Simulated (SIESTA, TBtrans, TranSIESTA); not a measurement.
# Transport through 5 atomic layers of Si(001), Si-terminated, between Al(100) leads (relaxed at zero bias, lead layers held), part 2 of 5

A study of how the conductance of 5 atomic layers of Si(001), Si-terminated, between Al(100) leads (relaxed at zero bias, lead layers held) changes with the level of theory. The current runs along the third cell vector; the first and last atoms are layers of the leads.

SIESTA 5.4.2, TranSIESTA 5.4.2 and TBtrans 5.4.2; PBE, numerical atomic orbitals (DZP), PseudoDojo norm-conserving files converted to PSML; other levels are named step by step (the session's first sound run).

So far. Step 2 (Relaxation with the leads held): The path lists 9 of the run's 10 geometries; the energy of the last one is missing from the table. From the first geometry to the last the energy changes by -1.12 eV. Step 3 (The electrode): SIESTA lists orbital radii in bohr. The longest on the lead's atoms, 7.97 bohr, is 4.22 Å, so two such orbitals overlap up to 8.43 Å; the nearest atoms of layers two apart are 10.30 Å apart.

### Step 4. Self-consistent junction, 0 V, case PBE, DZP

This step: PBE, numerical atomic orbitals (DZP), PseudoDojo norm-conserving files converted to PSML; open system by non-equilibrium Green functions (TranSIESTA 5.4.2).

System of this step: 5 atomic layers of Si(001), Si-terminated, between Al(100) leads as built, then relaxed. The cell holds 31 atoms: 26 Al and 5 Si. Its edges and angles: a = 4.040 Å, b = 4.040 Å, c = 32.083 Å, α = 90.0°, β = 90.0°, γ = 90.0°. Regions: left electrode layer, 8 atoms (8 Al); scattering region, 15 atoms (10 Al and 5 Si); right electrode layer, 8 atoms (8 Al). The structure's axis is c.

The scattering region is made self-consistent with the leads attached; the density comes from a contour in the complex plane, and the charge is free to flow in or out.

File DEV.fdf:

```
SystemLabel DEV
NumberOfAtoms 31
NumberOfSpecies 2
%block ChemicalSpeciesLabel
  1 13 Al
  2 14 Si
%endblock ChemicalSpeciesLabel
LatticeConstant 1.0 Ang
%block LatticeVectors
  4.040000 0.000000 0.000000
  0.000000 4.040000 0.000000
  0.000000 0.000000 32.082907
%endblock LatticeVectors
AtomicCoordinatesFormat Ang
%block AtomicCoordinatesAndAtomicSpecies
  0.000000 0.000000 1.010000 1
  2.020000 2.020000 1.010000 1
  2.020000 0.000000 3.030000 1
  0.000000 2.020000 3.030000 1
  0.000000 0.000000 5.050000 1
  2.020000 2.020000 5.050000 1
  2.020000 0.000000 7.070000 1
  0.000000 2.020000 7.070000 1
  -0.000000 0.000000 8.940694 1
  2.020000 2.020000 9.035507 1
  2.020000 0.000000 10.857742 1
  0.000000 2.020000 10.985938 1
  -0.000000 0.000000 12.538821 2
  2.020000 -0.000000 13.807502 2
  2.020000 2.020000 15.034100 2
  0.000000 2.020000 16.263364 2
  0.000000 -0.000000 17.538520 2
  2.020000 0.000000 19.098745 1
  0.000000 2.020000 19.230275 1
  0.000000 -0.000000 21.172354 1
  2.020000 2.020000 21.068756 1
  2.020000 0.000000 23.078258 1
  -0.000000 2.020000 23.062681 1
  0.000000 0.000000 25.012907 1
  2.020000 2.020000 25.012907 1
  2.020000 0.000000 27.032907 1
  0.000000 2.020000 27.032907 1
  0.000000 0.000000 29.052907 1
  2.020000 2.020000 29.052907 1
  2.020000 0.000000 31.072907 1
  0.000000 2.020000 31.072907 1
%endblock AtomicCoordinatesAndAtomicSpecies
XC.Functional GGA
XC.Authors PBE
PAO.BasisSize DZP
PAO.EnergyShift 0.01 Ry
PAO.SplitNorm 0.15
Mesh.Cutoff 250 Ry
ElectronicTemperature 300 K
Spin non-polarized
MaxSCFIterations 200
SCF.MustConverge true
SCF.DM.Tolerance 0.002
SCF.H.Tolerance 0.03 eV
TS.SCF.DM.Tolerance 0.0001
TS.SCF.H.Tolerance 2.205e-04 Ry
SCF.Mixer.Method Pulay
SCF.Mixer.Weight 0.05
SCF.Mixer.History 10
WriteMullikenPop 1
%block kgrid.MonkhorstPack
  6 0 0 0.0
  0 6 0 0.0
  0 0 2 0.0
%endblock kgrid.MonkhorstPack
%block TS.Elecs
  Left
  Right
%endblock TS.Elecs
%block TS.Elec.Left
  HS ELEC.TSHS
  DM-init bulk
  chemical-potential Left
  semi-inf-direction -A3
  electrode-position 1
  bulk true
  Eta 0.0001 eV
  Out-of-core true
  tbt.Out-of-core false
%endblock TS.Elec.Left
%block TS.Elec.Right
  HS ELEC.TSHS
  DM-init bulk
  chemical-potential Right
  semi-inf-direction +A3
  electrode-position end -1
  bulk true
  Eta 0.0001 eV
  Out-of-core true
  tbt.Out-of-core false
%endblock TS.Elec.Right
%block TS.ChemPots
  Left
  Right
%endblock TS.ChemPots
%block TS.ChemPot.Left
  mu V/2
  contour.eq
    begin
      C-Left
      T-Left
    end
%endblock TS.ChemPot.Left
%block TS.Contour.C-Left
  part circle
  from -30.0 eV + V/2 to -10 kT + V/2
  points 25
  method g-legendre
%endblock TS.Contour.C-Left
%block TS.Contour.T-Left
  part tail
  from prev to inf
  points 10
  method g-fermi
%endblock TS.Contour.T-Left
%block TS.ChemPot.Right
  mu -V/2
  contour.eq
    begin
      C-Right
      T-Right
    end
%endblock TS.ChemPot.Right
%block TS.Contour.C-Right
  part circle
  from -30.0 eV - V/2 to -10 kT - V/2
  points 25
  method g-legendre
%endblock TS.Contour.C-Right
%block TS.Contour.T-Right
  part tail
  from prev to inf
  points 10
  method g-fermi
%endblock TS.Contour.T-Right
TS.Elecs.Neglect.Principal true
TS.Contours.Eq.Pole 2.5 eV
%block TS.Contours.nEq
  neq
%endblock TS.Contours.nEq
%block TS.Contour.nEq.neq
  part line
  from -|V|/2 - 5 kT to |V|/2 + 5 kT
  delta 0.02 eV
  method mid-rule
%endblock TS.Contour.nEq.neq
Diag.ParallelOverK true
SaveElectrostaticPotential true
DM.UseSaveDM true
SolutionMethod transiesta
TS.Voltage 0 eV
TS.SCF.dQ.Converge false
TS.Contours.nEq.Eta 0.005 eV
```

On the command line:

```bash
> OMP_NUM_THREADS=1 mpirun -n 4 siesta DEV.fdf > dzp.scf0.out
```

The program printed:

```text
[set-up: chosen lines alone; mixer, timer, moment and ruler lines and repeats of a warning are left out throughout]
                           *  WELCOME TO SIESTA  *
reinit: Reading from file DEV.fdf
reinit: System Label: DEV
# WARNING: This information might be incomplete!
siesta: System type = bulk
initatomlists: Number of atoms, orbitals, and projectors:     31   403   558
redata: Spin configuration                          = none
redata: Mesh Cutoff                                 =   250.0000 Ry
redata: Max. number of SCF Iter                     =      200
Total number of electrons:    98.000000
siesta: k-grid: Number of k-points = 46
Electrode: Left has very few k-points in the semi-infinite direction, at least 20 is recommended.
ts: Voltage                                         =    0.0000 Volts
ts: Electronic temperature                          =  300.000000 K
ts: Solution method                                 =    BTD
ts:           >> Electrodes <<
ts: >> Left
ts:   Semi-infinite direction for electrode         = negative wrt. E3
ts:   Chemical shift                                =    0.000000 eV
ts:   Electronic temperature                        =  300.000000 K
ts:   Bulk H, S in electrode region                 =    T
ts: >> Right
ts:   Semi-infinite direction for electrode         = positive wrt. E3
ts:   Chemical shift                                =    0.000000 eV
ts:   Electronic temperature                        =  300.000000 K
ts:   Bulk H, S in electrode region                 =    T
ts:            >> Residual contour <<
ts:    Number of poles                              =   16
ts:          >> Equilibrium contour <<
 Left principal cell is perfect!
 Right principal cell is perfect!
Attempting to read DM, EDM from TSDE file... Failed...
Attempting to read DM from file... Failed...
transiesta: Initialization run using siesta
InitMesh: MESH = 40 x 40 x 320 = 512000
InitMesh: Mesh cutoff (required, used) =   250.000   270.931 Ry
[...]
iscf     Eharris(eV)        E_KS(eV)     FreeEng(eV)     dDmax    Ef(eV) dHmax(eV)
   scf:    1    -2113.634294    -2205.685736    -2205.706063  1.769900 -4.586832 25.911692
   scf:    2    -2018.098246    -2156.064835    -2156.089629  0.034905 -5.060332 86.116639
   scf:    3    -2220.456161    -2210.284623    -2210.304964  0.021106 -4.669156  7.885006
   scf:    4    -2210.708486    -2210.860758    -2210.880804  0.003972 -4.656481  1.866293
   scf:    5    -2210.807031    -2210.869745    -2210.889764  0.001554 -4.661656  2.079526
   scf:    6    -2210.949128    -2210.924574    -2210.944539  0.004027 -4.694331  1.032378
   scf:    7    -2210.958770    -2210.943536    -2210.963560  0.003348 -4.715623  0.492537
   scf:    8    -2210.970164    -2210.957470    -2210.977545  0.004231 -4.739380  0.524727
   scf:    9    -2210.856122    -2210.928318    -2210.948281  0.011021 -4.804272  2.717831
   scf:   10    -2210.976131    -2210.976177    -2210.996232  0.004158 -4.845901  0.094061
   scf:   11    -2210.940352    -2210.964720    -2210.984687  0.004097 -4.885290  1.388199
   scf:   12    -2210.971141    -2210.977587    -2210.997399  0.001006 -4.882176  0.330366
[... 79 further cycles ...]
ts-scf:   78    -2728.141384    -2728.137812    -2728.137812  0.001029 -4.890129  0.067244
ts-q:         D        E1        C1        E2        C2         dQ
ts-q:    48.036    21.608     2.101    21.608     2.241 -0.136E-01
ts-scf:   79    -2728.136495    -2728.137164    -2728.137164  0.000482 -4.890129  0.062468
ts-q:    48.035    21.608     2.102    21.608     2.241 -0.139E-01
ts-scf:   80    -2728.131229    -2728.134246    -2728.134246  0.000609 -4.890129  0.032103
ts-q:    48.035    21.608     2.102    21.608     2.242 -0.133E-01
ts-scf:   81    -2728.147748    -2728.140922    -2728.140922  0.000924 -4.890129  0.034841
ts-q:    48.035    21.608     2.103    21.608     2.242 -0.129E-01
ts-scf:   82    -2728.145407    -2728.143113    -2728.143113  0.000843 -4.890129  0.024161
ts-q:    48.037    21.608     2.100    21.608     2.242 -0.136E-01
ts-scf:   83    -2728.123516    -2728.133414    -2728.133414  0.001069 -4.890129  0.008562
ts-q:    48.038    21.608     2.098    21.608     2.242 -0.141E-01
ts-scf:   84    -2728.124102    -2728.128832    -2728.128832  0.000776 -4.890129  0.016708
ts-q:    48.036    21.608     2.100    21.608     2.242 -0.140E-01
ts-scf:   85    -2728.130320    -2728.129570    -2728.129570  0.000795 -4.890129  0.009294
ts-q:    48.035    21.608     2.101    21.608     2.242 -0.139E-01
ts-scf:   86    -2728.129862    -2728.129695    -2728.129695  0.000485 -4.890129  0.006932
ts-q:    48.035    21.608     2.101    21.608     2.242 -0.138E-01
ts-scf:   87    -2728.130080    -2728.129879    -2728.129879  0.000432 -4.890129  0.001681
ts-q:    48.035    21.608     2.101    21.608     2.242 -0.137E-01
ts-scf:   88    -2728.131313    -2728.130585    -2728.130585  0.000155 -4.890129  0.003169
ts-q:    48.035    21.608     2.101    21.608     2.242 -0.138E-01
ts-scf:   89    -2728.128873    -2728.129743    -2728.129743  0.000095 -4.890129  0.000996
SCF Convergence by DM+H criterion
max |DM_out - DM_in|         :     0.0000950506
max |H_out - H_in|      (eV) :     0.0009963282
     Q(TS) - Q(dev)          :    -0.0138181638
SCF cycle converged after 89 iterations
[...]
siesta: E_KS(eV) =            -2212.8323
[...]
Max    0.766710    constrained
[...]
Max    0.766710    constrained
[...]
transiesta: Charge distribution, target =     98.00000
Total charge                  [Q]  :     97.98618
Device                        [D]  :     48.03509
Left                          [E1] :    21.60762
Left                 / device [C1] :     2.10099
Right                         [E2] :    21.60762
Right                / device [C2] :     2.24248
Other                         [O]  :      2.39238
Excess charge                [dQ]  : -1.38182E-02
[...]
siesta: Final energy (eV):
siesta:  Band Struct. =    -938.114253
siesta:       Kinetic =     811.552781
siesta:       Hartree =      43.707322
siesta:         Edftu =       0.000000
siesta:       Eso     =       0.000000
siesta:    Ext. field =       0.000000
siesta:         Exch. =    -839.811773
siesta:         Corr. =    -138.479265
siesta:     Bulk bias =       0.000000
siesta:   Exch.-corr. =    -978.291039
siesta:  Ion-electron =    -847.483896
siesta:       Ion-ion =   -1242.317510
siesta:       Ekinion =       0.000000
siesta: D3 dispersion =       0.000000
siesta:         Total =   -2212.832342
ts:         E-dN  =       0.000000
ts:     Band Stru =    -514.535845
ts:       Kinetic =     456.571736
ts:      Ion-elec =   -1007.800252
ts:         Total =   -2728.129743
siesta:         Fermi =      -4.890129
siesta: Atomic forces (eV/Ang):
siesta:      1   -0.000000    0.000000    0.011457
siesta:      2   -0.000000    0.000000    0.011858
siesta:      3   -0.000000    0.000000    0.014600
siesta:      4    0.000000   -0.000000    0.012941
siesta:      5    0.000000    0.000001   -0.013773
siesta:      6   -0.000000   -0.000003   -0.143848
siesta:      7    0.000000    0.000002    0.171139
siesta:      8   -0.000001   -0.000002    0.043032
siesta:      9   -0.000000    0.000000   -0.766710
siesta:     10   -0.000000    0.000001   -0.414181
siesta:     11   -0.000000    0.000003   -0.007501
siesta:     12    0.000001   -0.000001    0.007221
siesta:     13   -0.000000   -0.000002    0.042136
siesta:     14   -0.000000    0.000000    0.018129
siesta:     15    0.000000    0.000001    0.017363
siesta:     16   -0.000000   -0.000001    0.026836
siesta:     17   -0.000001   -0.000001   -0.000335
siesta:     18    0.000000    0.000002    0.028060
siesta:     19    0.000000   -0.000001    0.027000
siesta:     20   -0.000000   -0.000000    0.013790
siesta:     21    0.000000    0.000001    0.028395
siesta:     22    0.000000    0.000001    0.487997
siesta:     23   -0.000000    0.000001    0.431798
siesta:     24    0.000000   -0.000001   -0.047679
siesta:     25    0.000000   -0.000001   -0.111343
siesta:     26   -0.000000   -0.000000    0.072645
siesta:     27   -0.000000   -0.000001    0.068967
siesta:     28   -0.000000   -0.000000   -0.010128
siesta:     29    0.000000   -0.000000   -0.011370
siesta:     30   -0.000000    0.000000   -0.003570
siesta:     31   -0.000000    0.000000   -0.003536
siesta: ----------------------------------------
siesta:    Tot   -0.000000   -0.000000    0.001390
[...]
WARNING: BASIS_ENTHALPY and BASIS_HARRIS_ENTHALPY files are deprecated. They will be removed in future releases.
[...]
Mulliken Atomic Populations:
Atom #   charge [q] valence [e]  Species
     1     0.000000    3.000000  Al
     2     0.000000    3.000000  Al
     3    -0.000319    3.000319  Al
     4    -0.000114    3.000114  Al
     5    -0.005435    3.005435  Al
     6    -0.014880    3.014880  Al
     7     0.083677    2.916323  Al
     8     0.082766    2.917234  Al
     9     0.023211    2.976789  Al
    10    -0.005895    3.005895  Al
    11    -0.008603    3.008603  Al
    12    -0.224991    3.224991  Al
    13     0.033570    3.966430  Si
    14     0.026164    3.973836  Si
    15     0.033997    3.966003  Si
    16     0.028903    3.971097  Si
    17     0.039670    3.960330  Si
    18    -0.218170    3.218170  Al
    19    -0.007637    3.007637  Al
    20     0.077402    2.922598  Al
    21     0.007580    2.992420  Al
    22    -0.017066    3.017066  Al
    23     0.005041    2.994959  Al
    24     0.044394    2.955606  Al
    25     0.041081    2.958919  Al
    26    -0.003400    3.003400  Al
    27    -0.006942    3.006942  Al
    28    -0.000094    3.000094  Al
    29    -0.000089    3.000089  Al
    30    -0.000000    3.000000  Al
    31    -0.000000    3.000000  Al
--------------------
 Total     0.013818
[...]
Job completed
Job completed
```

Run time: 14 min. Hardware: 4 MPI ranks of Arm Neoverse V1, shared host; peak memory 1.6 GiB.

This step gave:

```yaml
orbitals: 403
excess_charge_of_the_open_region: -0.0138 e
```

The open region is not held to a fixed charge; it ends 0.014 electron under neutrality, which is small.

### Step 5. Transmission at zero bias, case PBE, DZP

This step: PBE, numerical atomic orbitals (DZP), PseudoDojo norm-conserving files converted to PSML; open system by non-equilibrium Green functions (TBtrans 5.4.2).

T(E) comes from the Green function of the saved Hamiltonian with both leads attached, energy by energy.

File TBT.fdf:

```
TS.Voltage 0 eV
%block TBT.k
  12 0 0 0.0
  0 12 0 0.0
  0 0 1 0.0
%endblock TBT.k
%block TBT.Contour.line
  from -1.02 eV to 1.02 eV
  delta 0.04 eV
  method mid-rule
%endblock TBT.Contour.line
TBT.T.Bulk true
TBT.DOS.Gf true
TBT.T.Eig 0
TBT.Elecs.Eta 0.0001 eV
%include DEV.fdf
```

On the command line:

```bash
> OMP_NUM_THREADS=1 mpirun -n 4 tbtrans TBT.fdf > dzp.tbt0.out
```

The program printed:

```text
[set-up: chosen lines alone; mixer, timer, moment and ruler lines and repeats of a warning are left out throughout]
                           *  WELCOME TO TBtrans  *
reinit: Reading from file TBT.fdf
reinit: System Label: DEV
tbt: Number of transport k-points = 74
tbt: Electronic temperature (reference)             =  300.0000 K
tbt: No applied bias
tbt:           >> Electrodes <<
tbt: >> Left
tbt:   Chemical shift                               =    0.000000 eV
tbt:   Electronic temperature                       =  300.000000 K
tbt:   Electrode self-energy imaginary Eta          =  0.1000E-03 eV
tbt: >> Right
tbt:   Chemical shift                               =    0.000000 eV
tbt:   Electronic temperature                       =  300.000000 K
tbt:   Electrode self-energy imaginary Eta          =  0.1000E-03 eV
ts:              >> TBtrans contour <<
 Left principal cell is perfect!
 Right principal cell is perfect!
Region (15): [A]-device
  [ 9 -- 23 ]
  [ 1 -- 8 ]
  [ 9 -- 15 ]
  [ 24 -- 31 ]
  [ 17 -- 23 ]
Region (3): [TRI] device region
tbt: [memory] sum of electrode and sparse: 22.665 MB
tbt: Estimated file size of DEV.TBT.nc: 5.853 MB
[...]
Currents (ensure entire Fermi function window):
Left -> Right, V [V] / I [A]:  0.00000     V /  0.00000     A
Left -> Right, V [V] / P [W]:  0.00000     V /  0.00000     W
```

The job ended after 2.2 min (4 MPI ranks; peak memory 0.25 GiB).

This step gave:

```yaml
transmission_at_the_fermi_level: 0.6982
open_channels_of_the_lead: 3.173
conductance: 0.7055 G₀
conductance_per_area: 3.35e14 S/m²
```

One spin. Transmission against energy, zero at the Fermi level:

energy (eV), transmission and a bar from the least value:
```
   -1.000       0.77 ############
   -0.920       0.77 ############
   -0.880       0.77 ###########
   -0.800       0.68 ######
   -0.720       0.69 ######
   -0.640       0.65 ####
   -0.600       0.64 ###
   -0.520       0.60 
   -0.440       0.60 
   -0.360       0.63 ##
   -0.320       0.66 ####
   -0.240       0.70 #######
   -0.160       0.71 ########
   -0.120       0.71 #######
   -0.040       0.71 ########
    0.000       0.70 #######
    0.040       0.70 #######
    0.120       0.69 ######
    0.160       0.70 #######
    0.240       0.72 ########
    0.320       0.85 #################
    0.360       0.88 ###################
    0.440       0.87 ##################
    0.520       0.88 ###################
    0.600       0.86 #################
    0.640       0.86 #################
    0.720       0.88 ###################
    0.800       0.90 ####################
    0.880       0.99 ##########################
    0.920       1.04 #############################
    1.000       1.05 ##############################
```

At the mean Fermi level; k in fractions of b1, b2. Transmission by k, the first 40 of 74 rows:

```csv
k1,k2,weight,t
-0.4167,0,0.01389,0.2089
-0.3333,0,0.01389,0.8715
-0.25,0,0.01389,1.137
-0.1667,0,0.01389,1.203
-0.08333,0,0.01389,1.748
0,0,0.006944,2.241
0.5,0,0.006944,0.02164
-0.4167,0.08333,0.01389,0.01261
-0.3333,0.08333,0.01389,0.7085
-0.25,0.08333,0.01389,0.2881
-0.1667,0.08333,0.01389,0.3609
-0.08333,0.08333,0.01389,1.293
0,0.08333,0.01389,1.767
0.08333,0.08333,0.01389,1.293
0.1667,0.08333,0.01389,0.3609
0.25,0.08333,0.01389,0.2881
0.3333,0.08333,0.01389,0.7085
0.4167,0.08333,0.01389,0.01261
0.5,0.08333,0.01389,0.002881
-0.4167,0.1667,0.01389,0.4537
-0.3333,0.1667,0.01389,0.7406
-0.25,0.1667,0.01389,0.778
-0.1667,0.1667,0.01389,0.6443
-0.08333,0.1667,0.01389,0.3582
0,0.1667,0.01389,1.199
0.08333,0.1667,0.01389,0.3582
0.1667,0.1667,0.01389,0.6443
0.25,0.1667,0.01389,0.778
0.3333,0.1667,0.01389,0.7406
0.4167,0.1667,0.01389,0.4537
0.5,0.1667,0.01389,0.2222
-0.4167,0.25,0.01389,0.6694
-0.3333,0.25,0.01389,0.8553
-0.25,0.25,0.01389,0.8508
-0.1667,0.25,0.01389,0.7976
-0.08333,0.25,0.01389,0.2441
0,0.25,0.01389,1.122
0.08333,0.25,0.01389,0.2441
0.1667,0.25,0.01389,0.7976
0.25,0.25,0.01389,0.8508
```

Mulliken DOS an atom, one spin over height of the atomic layer and energy from the Fermi level.

Ten even steps from '_' (0.095 states/eV) to '@' (0.303 states/eV), each cell a mean:
```
++**++++++++++**##**
++##****++++**##**++
==**++++--==++****++
--++++==--==++++==--
--++==--::--==++==--
==++++==::==**++==--
==**%%++::++##**++--
++%%@@##--##@@%%**==
--++++--..--++++==--
--====::..::======--
--====::__::======--
--==--..__..--====--
--==--..__..--==++==
--====..__..======--
--==--..__..======::
--==--..__..--==++--
--==--..__..--====::
--==--..__..--====--
==**##==__::======--
--====..__..==--==::
--====::__::======--
--====..__..======--
```
Columns: height of the atomic layer (Å) from 8.99 to 23.1 (not evenly spaced); rows upwards: energy from the Fermi level (eV) from -1 to 1.

One spin. The open channels of the lead by energy, zero at the Fermi level:

```csv
energy (eV),open channels of the lead
-1.000,3.09
-0.920,3.14
-0.880,3.14
-0.800,3.09
-0.720,3.03
-0.640,3.03
-0.600,3.06
-0.520,3.01
-0.440,3.01
-0.360,3.12
-0.320,3.14
-0.240,3.20
-0.160,3.26
-0.120,3.26
-0.040,3.31
0.000,3.17
0.040,3.23
0.120,3.17
0.160,3.13
0.240,3.13
0.320,3.35
0.360,3.35
0.440,3.30
0.520,3.55
0.600,3.66
0.640,3.60
0.720,3.66
0.800,3.60
0.880,3.55
0.920,3.58
1.000,3.66
```

One spin; device region. The density of states, device by energy, zero at the Fermi level; read off at these points:

```csv
energy (eV),"density of states, device (states/eV)"
-1.000,2.47
-0.920,2.47
-0.800,2.39
-0.720,3.18
-0.600,2.43
-0.520,2.37
-0.440,2.39
-0.320,2.48
-0.240,2.50
-0.160,2.54
-0.040,2.51
0.000,2.45
0.040,2.71
0.160,2.68
0.240,2.72
0.280,3.08
0.320,2.83
0.360,4.95
0.440,3.01
0.520,2.89
0.600,2.76
0.720,2.93
0.800,3.06
0.840,3.47
0.920,3.30
1.000,3.35
```

The conductance is 0.705 G0. By hand: With G0 = 2e²/h = 77.48 µS, G = 0.705 × 77.48 µS = 54.7 µS, a resistance of 18.3 kΩ a cell. Per area that is a resistance of 0.00299 Ω µm², or 2.33 fΩ m² once the contact resistance of the lead's 3.234 channels (thermal mean) is taken off.

[end of part 2 of 5]

[Logs are printed without paths, hosts, clocks, repeated set-up lines and the standing remarks that a program may print on its own settings, such as how far it seeks lower states.]

[Hosts, paths, dates, database ids (printed as entryN), source tags and the programs' standing remarks are cut or masked in the printed files.]

[The hand estimate by Mott's formula is printed only where it lies within 25 % of the full integral.]
